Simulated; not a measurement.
# Grüneisen parameters and expansion of ZrB2 (P6/mmm)

Which modes of ZrB2 drive its thermal expansion?

Calculated with an electronic-structure code; DFT PBEsol, scalar-relativistic, plane waves, PAW; PAW set soft_1.

**1. Set-up**

The structure is hexagonal, space group P6/mmm (No. 191). Conventional cell: a = 3.170 Å, b = 3.170 Å, c = 3.533 Å, α = 90.00°, β = 90.00°, γ = 120.00°. Zr has 12 B at 2.54 Å nearest. Nearest to B lie 3 B at 1.83 Å and 6 Zr at 2.54 Å. Farther neighbours are not listed.

**2. Probe on a coarse mesh**

Before spending time, one coarse run tells the gap and the pressure of the starting cell.

input.yaml

```yaml
crystal:
  lattice:
    - [3.17, 0.0, 0.0]
    - [-1.585, 2.74530053, 0.0]
    - [0.0, 0.0, 3.533]
  atoms:
    - { symbol: Zr, position: [0.0, 0.0, 0.0] }
    - { symbol: B, position: [0.3333333333, 0.6666666667, 0.5] }
    - { symbol: B, position: [0.6666666667, 0.3333333333, 0.5] }
kpoints:
  mp_grid: { grid: [6, 6, 6] }
hamiltonian:
  xc: pbesol
  pseudopotentials: { kind: paw, paw: { folder: soft_1 }, xc_functional: pbe }
scf:
  occupations: { method: gaussian, width: 0.1 }
  lower_state_search: "off"
output:
  forces: true
  stress: true
  eigenvalues: true
```

The run is started by

```
$ dft run input.yaml --threads 18 --pin off --max-ram 92160MiB --backend cuda --events-out ev --progress --plain --runs-dir out --max-vram 78GiB
```

Numbers of over 12 decimals in the logs are rounded to 6 here.

The program printed:

```text
Engine: dft, aarch64-unknown-linux-gnu
Pseudopotentials: kind: paw
Pseudopotential: Zr, paw, valence charge 12, recommended cutoff 420 eV (normal), soft_1/Zr.paw
Pseudopotential: B, paw, valence charge 3, recommended cutoff 420 eV (normal), soft_1/B.paw
Functional definition: PBEsol
  exchange = pbesol_x
  correlation = pbesol_c
device memory: the entry about to start is reckoned to put 0.7 GiB on a device that reports 182.5 GiB free (of which the cap on the GPU budget leaves the run 78.0 GiB)
GPU FFT provider: cuFFT
GPU libraries: cuBLAS 13.8.1, cuFFT 12.4.0, cuSOLVER 12.3.2
GPU matrix products: emulated (plane waves: as basis.precision tells), large ones in fixed point in workspaces of 1.00 GiB
Crystal: 3 atoms, lattice volume = 30.746 Å³
Basis set: ecut = 420 eV, 575 PW (Γ), exchange–correlation on 48×48×48 points (8 copies of the dense FFT grid, shifted against one another)
Bands: 13, of which v1, the nominal top of the filled ones, is band 9 counted from 1 (8 counted from 0)
Symmetry: 24 space group operations
Space group: P6/mmm (ITA 191), of the structure as read, at distance tolerance 3.1e-5 Å
k-points: 28 of 216
Non-local potential: Zr, projectors of the file, l = 0: 3, l = 1: 2, l = 2: 2, l = 3: 1
Non-local potential: B, projectors of the file, l = 0: 2, l = 1: 2, l = 2: 1
PAW form: soft (Blöchl's): semilocal exchange-correlation on the pseudo side does not see the compensation charge
PAW frozen core: Zr, regenerated for the run's functional, and the local potential with it (the file was generated under x = pbe(κ = 0.804, μ = 0.219515), c = pbe(β = 0.066725))
PAW frozen core: B, regenerated for the run's functional, and the local potential with it (the file was generated under x = pbe(κ = 0.804, μ = 0.219515), c = pbe(β = 0.066725))
PAW one-centre angular grid: Zr, 590 points (default); XC on 64 Gauss nodes
PAW one-centre angular grid: B, 110 points (default); XC on 64 Gauss nodes
Initial density: superposition of atomic densities (chi_scale 0.1, normalization cell, long waves kept (reshape's long-wave potential 0.00 eV rms))
Initial wavefunctions: pseudopotential atomic-orbital guess
GPU buffer pool allocated for 13824 grid points (all kernels)
GPU transforms: local potential and band sums: pruned to the plane-wave sphere, on 24×24×24
Functional: x = pbesol(κ = 0.804, μ = 0.123457), c = pbesol(β = 0.046)
SCF iter   1: F=—  HF=-4437.664756 eV  |F-HF|=—  |Δ(HF+E_count)|=         —  Δρ=5.39e-2  dr2=1.64e0  ethr=3.10e-3  ⟨swp⟩=5.0  Hψ=1825  notcnv=0
preconditioner: auto → none  [insulator: Δε(μ)=0.231 eV  Ē_g=16.959 eV  σ=0.100 eV  W_gap=0.54  n_scr=8 (ndim 8)  ℏωp=26.8 eV  f_vac=0.000  D(μ)=1.36/eV (n_scr^D=8)  ε∞_Penn≈3.5]
SCF iter   2: F=—  HF=-4437.274881 eV  |F-HF|=—  |Δ(HF+E_count)|=   3.90e-1  Δρ=2.51e-2  dr2=3.44e-1  ethr=3.10e-3  ⟨swp⟩=2.7  Hψ=899  notcnv=0
SCF iter   3: F=—  HF=-4437.182820 eV  |F-HF|=—  |Δ(HF+E_count)|=   9.21e-2  Δρ=8.72e-3  dr2=1.26e-2  ethr=1.91e-3  ⟨swp⟩=2.0  Hψ=702  notcnv=0
SCF iter   4: F=—  HF=-4437.184706 eV  |F-HF|=—  |Δ(HF+E_count)|=   1.89e-3  Δρ=1.30e-3  dr2=3.43e-4  ethr=6.99e-5  ⟨swp⟩=2.6  Hψ=573  notcnv=0
SCF iter   5: F=—  HF=-4437.184807 eV  |F-HF|=—  |Δ(HF+E_count)|=   1.01e-4  Δρ=1.36e-4  dr2=3.40e-6  ethr=1.91e-6  ⟨swp⟩=2.4  Hψ=549  notcnv=0
SCF iter   6: F=—  HF=-4437.184804 eV  |F-HF|=—  |Δ(HF+E_count)|=   2.74e-6  Δρ=2.61e-5  dr2=1.82e-7  ethr=1.89e-8  ⟨swp⟩=2.0  Hψ=612  notcnv=0
SCF iter   7: F=-4437.184804 eV  HF=-4437.184804 eV  |F-HF|=1.61e-9  |Δ(HF+E_count)|=   2.54e-8  Δρ=4.39e-6  dr2=3.82e-9  ethr=5.56e-10  ⟨swp⟩=5.0  Hψ=2130  notcnv=0
SCF 1 converged in 7 iterations: F = -4437.184804 eV  dr2 = 3.82e-9
  greatest PAW one-centre occupation: 0.996 electrons in one spin orbital (limit 2), on the Zr atom at site 0 (counted from 0), in its partial waves of l = 0
SCF converged after 7 iterations
Free energy (F): -4437.184804 eV
Harris-Foulkes:  -4437.184804 eV  (|F-HF|=1.61e-9)
Internal energy: -4437.179727 eV  (E = F + TS)
E sigma→0 (E₀):  -4437.182266 eV
Entropy (-TS):   -0.005078 eV (-1.693 meV/atom)
Fermi energy:    15.270921 eV
--- Per-component energies (eV) ---
  E_band       = -26.725491
  E_kinetic    = 417.976400
  E_local      = -529.385222  (includes V_loc(G=0)·N_el)
  E_nonlocal   = 91.002583
  E_hartree    = 178.618764
  E_xc         = -221.496238
  E_vxc        = -262.901726  (∫ρ·V_xc dr)
  E_paw        = -3059.906528  (= ΣΔE_a)
  E_vpaw       = -100.654226  (= ΣTr[D̂ρ^β])
  E_aug_tail   = -0.000010  (compensation charges beyond the density's cutoff)
  E_ewald      = -1314.184620
  E_core_change = 0.195143  (= ΣΔE_core)
  E_smearing   = -0.005078  (= −TS)
  E_closure    = -0.000000  (closes the sum)
  Σ components = -4437.184804   (vs F -4437.184804, Δ=0.00e0)
--- Forces (eV/Å), atoms counted from 1 ---
  atom   1  Zr     0.00000000     0.00000000     0.00000000
  atom   2  B     -0.00000000     0.00000000     0.00000000
  atom   3  B      0.00000000     0.00000000     0.00000000
  max |Σ_I F_I| component: 1.85e-17 eV/Å
--- Stress (GPa, compression-positive) ---
       -3.061145       0.000000       0.000000
       -0.000000      -3.061145       0.000000
        0.000000       0.000000      -5.373153
  P = ⅓ Tr σ = -3.8318 GPa (-38.318 kbar)
--- Band table (eV; the first three rows and the last of 28) ---
  k-point 0: bands = [... 5 lower, 13.0347, 13.0347, 13.0404, 13.3321, 19.0450, 19.0450, 19.8574, 19.8574]
  k-point 1: bands = [... 5 lower, 11.3819, 13.2947, 13.2947, 14.8770, 17.6566, 17.6566, 19.0686, 19.0686]
  k-point 2: bands = [... 5 lower, 9.6184, 14.0239, 14.0239, 16.3992, 16.3992, 16.5379, 17.4856, 17.4856]
  k-point 27: bands = [... 5 lower, 6.9363, 10.7353, 12.9941, 12.9941, 19.7318, 21.7060, 21.7060, 22.2578]
```

Wall time 0.77 s (1 × NVIDIA GB200 with 18 threads of Arm Neoverse V2, shared host); peak memory 1.1 GiB.

This step gave:

* pressure: -3.832 GPa
* volume per atom: 10.25 Å³/atom
* gap on the k-mesh: 0 eV

The start is under -3.8 GPa at this level and looks like a metal on this mesh.

**3. Finding the static equilibrium**

Phonons are second derivatives about a minimum, so cell and atoms are relaxed first, inside the symmetry of the start.

input.yaml: that of step 2 with these lines changed.

```diff
@@ -10,3 +10,3 @@
 kpoints:
-  mp_grid: { grid: [6, 6, 6] }
+  mp_grid: { grid: [15, 15, 12] }
 hamiltonian:
@@ -21 +21,6 @@
   eigenvalues: true
+relax:
+  adjacent_minimum: "off"
+  f_tol: 0.005
+  max_steps: 80
+  cell: { stress_tol: 0.05 }
```

The program printed:

```text
[...]
Crystal: 3 atoms, lattice volume = 30.746 Å³
Basis set: ecut = 420 eV, 575 PW (Γ), exchange–correlation on 48×48×48 points (8 copies of the dense FFT grid, shifted against one another)
Bands: 13, of which v1, the nominal top of the filled ones, is band 9 counted from 1 (8 counted from 0)
Symmetry: 24 space group operations
[...]
k-points: 189 of 2700
[...]
SCF iter   1: F=—  HF=-4437.716447 eV  |F-HF|=—  |Δ(HF+E_count)|=         —  Δρ=5.36e-2  dr2=1.63e0  ethr=3.10e-3  ⟨swp⟩=5.0  Hψ=12114  notcnv=0
[...]
SCF iter   2: F=—  HF=-4437.342852 eV  |F-HF|=—  |Δ(HF+E_count)|=   3.74e-1  Δρ=2.69e-2  dr2=3.69e-1  ethr=3.10e-3  ⟨swp⟩=2.1  Hψ=4796  notcnv=0
[...]
SCF iter   6: F=-4437.236818 eV  HF=-4437.236818 eV  |F-HF|=1.15e-8  |Δ(HF+E_count)|=   2.22e-8  Δρ=9.45e-6  dr2=1.98e-8  ethr=5.56e-10  ⟨swp⟩=5.2  Hψ=13416  notcnv=0
SCF 1 converged in 6 iterations: F = -4437.236818 eV  dr2 = 1.98e-8
[...]
relax step   1: F+E_penalty+E_count = -4437.23681778 eV  Δ(F+E_penalty+E_count) = +0.000e0 eV  max|allowed force component| = 4.934e-17 eV/Å  Δτ_max = 0.0000 Å  P = -4.061 GPa  Ω = 30.746 Å³  (6 SCF iters, dr2 threshold 1.00e-7 eV, accepted)
[...]
Crystal: 3 atoms, lattice volume = 29.975 Å³
Basis set: ecut = 420 eV, 563 PW (Γ), exchange–correlation on 48×48×48 points (8 copies of the dense FFT grid, shifted against one another)
[...]
iter 1 solved again at ethr=2.30e-5 eV; its pass at ethr=3.10e-3 eV (dr2=4.14e-3 eV) is discarded
[...]
SCF iter   2: F=—  HF=-4437.240921 eV  |F-HF|=—  |Δ(HF+E_count)|=   8.60e-4  Δρ=1.11e-3  dr2=7.17e-4  ethr=2.10e-5  ⟨swp⟩=2.0  Hψ=3393  notcnv=0
[...]
SCF iter   5: F=-4437.240695 eV  HF=-4437.240695 eV  |F-HF|=3.33e-9  |Δ(HF+E_count)|=   2.45e-7  Δρ=6.87e-6  dr2=5.19e-9  ethr=1.51e-9  ⟨swp⟩=2.0  Hψ=9030  notcnv=0
SCF 2 converged in 5 iterations: F = -4437.240695 eV  dr2 = 5.19e-9
relax step   2: F+E_penalty+E_count = -4437.24069483 eV  Δ(F+E_penalty+E_count) = -3.877e-3 eV  max|allowed force component| = 1.480e-16 eV/Å  Δτ_max = 0.0000 Å  P = +2.077 GPa  Ω = 29.975 Å³  energy of the carried Pulay correction = +4.369e-4 eV  (5 SCF iters, dr2 threshold 3.00e-7 eV, accepted)
[...]
Crystal: 3 atoms, lattice volume = 30.216 Å³
[...]
SCF iter   6: F=-4437.243651 eV  HF=-4437.243651 eV  |F-HF|=9.09e-13  |Δ(HF+E_count)|=  1.09e-11  Δρ=6.40e-8  dr2=3.88e-13  ethr=1.00e-12  ⟨swp⟩=1.2  Hψ=7737  notcnv=0
SCF 3 converged in 6 iterations: F = -4437.243651 eV  dr2 = 3.88e-13
relax step   3: F+E_penalty+E_count = -4437.24365084 eV  Δ(F+E_penalty+E_count) = -2.956e-3 eV  max|allowed force component| = 2.899e-16 eV/Å  Δτ_max = 0.0000 Å  P = +0.180 GPa  Ω = 30.216 Å³  energy of the carried Pulay correction = +3.023e-4 eV  (6 SCF iters, dr2 threshold 3.00e-7 eV, accepted)
[...]
relax step   4: F+E_penalty+E_count = -4437.24377854 eV  Δ(F+E_penalty+E_count) = -1.277e-4 eV  max|allowed force component| = 2.344e-16 eV/Å  Δτ_max = 0.0000 Å  P = -0.057 GPa  Ω = 30.240 Å³  energy of the carried Pulay correction = +2.875e-4 eV  (6 SCF iters, dr2 threshold 3.00e-7 eV, accepted)
[...]
relax step   5: F+E_penalty+E_count = -4437.24378392 eV  Δ(F+E_penalty+E_count) = -5.377e-6 eV  max|allowed force component| = 1.974e-16 eV/Å  Δτ_max = 0.0000 Å  P = -0.000 GPa  Ω = 30.233 Å³  energy of the carried Pulay correction = +2.914e-4 eV  (7 SCF iters, dr2 threshold 1.33e-8 eV, accepted)
[...]
SCF iter   8: F=-4437.243507 eV  HF=-4437.243507 eV  |F-HF|=9.09e-13  |Δ(HF+E_count)|=  1.82e-12  Δρ=1.54e-10  dr2=3.60e-18  ethr=1.00e-12  ⟨swp⟩=2.0  Hψ=5941  notcnv=0
SCF 6 converged in 8 iterations: F = -4437.243507 eV  dr2 = 3.60e-18
relax step   6: F+E_penalty+E_count = -4437.24350707 eV  Δ(F+E_penalty+E_count) = +2.769e-4 eV  max|allowed force component| = 1.419e-16 eV/Å  Δτ_max = 0.0000 Å  P = -0.014 GPa  Ω = 30.233 Å³  stress off target by 1.68e-2 GPa  SCF on the basis re-selected at this cell (its energy is not comparable with the rows above)  (8 SCF iters)
basis re-selected at this cell: Δ(F+E_penalty+E_count) = +2.769e-4 eV, ΔP = -0.014 GPa vs the last step (what re-selecting the basis moved, of the pressure what is left beyond the Pulay correction that the steps carried, after the strain that the cell walked since its last selection, with what the two solves' SCF thresholds leave and, on support functions, any second-order correction that the steps lacked; it is no m [...]
SCF converged after 8 iterations
Free energy (F): -4437.243507 eV
[...]
Internal energy: -4437.242437 eV  (E = F + TS)
E sigma→0 (E₀):  -4437.242972 eV
Entropy (-TS):   -0.001071 eV (-0.357 meV/atom)
Fermi energy:    15.922305 eV
[...]
--- Stress (GPa, compression-positive) ---
       -0.012835       0.000000       0.000000
        0.000000      -0.012835       0.000000
        0.000000       0.000000      -0.016846
  P = ⅓ Tr σ = -0.0142 GPa (-0.142 kbar)
--- Band table (eV; the first three rows and the last of 189) ---
  k-point 0: bands = [... 5 lower, 13.2596, 13.2596, 13.2827, 13.6430, 19.3998, 19.3998, 20.2313, 20.2313]
  k-point 1: bands = [... 5 lower, 12.5597, 13.3265, 13.3265, 14.3331, 18.8253, 18.8253, 20.0077, 20.0077]
  k-point 2: bands = [... 5 lower, 11.6495, 13.5251, 13.5251, 15.1691, 17.9628, 17.9628, 19.4177, 19.4177]
  k-point 188: bands = [... 5 lower, 7.1429, 11.0105, 13.2584, 13.2584, 20.1300, 22.1538, 22.1538, 22.6733]
--- Relaxed structure (5 steps of the walk, 5 accepted, 1 SCFs on fresh bases) ---
  F+E_penalty+E_count = -4437.24350707 eV   max|allowed force component| = 1.419e-16 eV/Å   (the final SCF, on the basis selected at the relaxed cell)
  cell:  # Å, volume = 30.2331 Å³
    - [3.154887, 0.0, 0.0]
    - [-1.577444, 2.732212, 0.0]
    - [0.0, 0.0, 3.507391]
  atoms:
    - { symbol: Zr, position: [0, 0.0, 0.0] }
    - { symbol: B, position: [0.333333, 0.666667, 0.5] }
    - { symbol: B, position: [0.666667, 0.333333, 0.5] }
```

Elapsed: 4.2 s, on 1 × NVIDIA GB200 with 18 threads; peak memory 1.1 GiB.

The steps of the relaxation:

```csv
step,energy less that of the first step (eV),largest force component (eV/Å),pressure (GPa),volume (Å³)
1,0.0000,0.0000,-4.06,30.75
2,-0.0039,0.0000,2.08,29.98
3,-0.0068,0.0000,0.18,30.22
4,-0.0070,0.0000,-0.06,30.24
5,-0.0070,0.0000,0.00,30.23
6*,-0.0067,0.0000,-0.01,30.23
```

Relaxation steps marked * repeat the geometry before them on a plane-wave basis chosen anew for their cell, so energy and pressure can jump there.

The run keeps the 24 symmetry operations that it works with, so distortions that break them were not tested.

```csv
"conventional cell, symmetrised",before,after,change
a (Å),3.170,3.155,-0.5 %
b (Å),3.170,3.155,-0.5 %
c (Å),3.533,3.507,-0.7 %
volume (Å³/atom),10.25,10.08,-1.7 %
```

The relaxed structure:

```xyz
3
Lattice="3.1549 0.0000 0.0000 -1.5774 2.7322 0.0000 0.0000 0.0000 3.5074" Properties=species:S:1:pos:R:3 pbc="T T T"
Zr    0.0000    0.0000    0.0000
B     0.0000    1.8215    1.7537
B     1.5774    0.9107    1.7537
```

This step gave:

- pressure: -0.01417 GPa
- volume per atom: 10.08 Å³/atom

The relaxation ends with a pressure of -0.01 GPa.

**4. Tight relaxation**

The relaxation is repeated with tighter thresholds on force and stress, since phonons are sensitive to what is left; a change of mesh or smearing in the input moves the cell too.

input.yaml, the sections that differ from step 3:

```yaml
crystal:
  lattice:
    - [3.1548871776, 0.0, 0.0]
    - [-1.5774435888, 2.7322124419, 0.0]
    - [0.0, 0.0, 3.5073905914]
  atoms:
    - { symbol: Zr, position: [0.0, 0.0, 0.0] }
    - { symbol: B, position: [0.3333333333, 0.6666666667, 0.5] }
    - { symbol: B, position: [0.6666666667, 0.3333333333, 0.5] }
scf:
  occupations: { method: methfessel_paxton, width: 0.2 }
  lower_state_search: "off"
relax:
  adjacent_minimum: "off"
  f_tol: 0.001
  max_steps: 60
  cell: { stress_tol: 0.01 }
# kpoints, hamiltonian, output: as in step 3
```

The program printed:

```text
[...]
GPU FFT provider: cuFFT
GPU libraries: cuBLAS 13.8.1, cuFFT 12.4.0, cuSOLVER 12.3.2
[...]
Crystal: 3 atoms, lattice volume = 30.233 Å³
Basis set: ecut = 420 eV, 563 PW (Γ), exchange–correlation on 48×48×48 points (8 copies of the dense FFT grid, shifted against one another)
[...]
k-point 188: bands = [... 5 lower, 7.1441, 11.0116, 13.2599, 13.2599, 20.1312, 22.1556, 22.1556, 22.6750]
--- Relaxed structure (2 steps of the walk, 2 accepted, 1 SCFs on fresh bases) ---
[...]
cell:  # Å, volume = 30.2306 Å³
    - [3.154737, 0.0, 0.0]
    - [-1.577369, 2.732083, 0]
    - [0.0, 0, 3.507434]
  atoms:
    - { symbol: Zr, position: [0, 0, 0] }
    - { symbol: B, position: [0.333333, 0.666667, 0.5] }
    - { symbol: B, position: [0.666667, 0.333333, 0.5] }
[key lines of the parts left out:]
SCF converged after 5 iterations
Free energy (F): -4437.242805 eV
Fermi energy:    15.918435 eV
P = ⅓ Tr σ = 0.0021 GPa (0.021 kbar)
```

Run time: 2.6 s. Hardware: 1 × NVIDIA GB200 with 18 threads; peak memory 1.1 GiB.

Little changed from the start: no atom moved by 0.005 Å and no cell edge by 0.1 %.

Numbers from this step:

```
pressure : 0.002124 GPa
```

The residual pressure is 0.0021 GPa, small enough for phonons.

[end of part 1 of 4]

[Logs are printed without paths, hosts, clocks, repeated set-up lines and the standing remarks that a program may print on its own settings, such as how far it seeks lower states.]

[Hosts, paths, dates, database ids (printed as entryN), source tags and the programs' standing remarks are cut or masked in the printed files.]

[A step with changed settings may run another functional than the one named; its input shows which.]

[Of the runs on displaced cells, only some may be shown.]
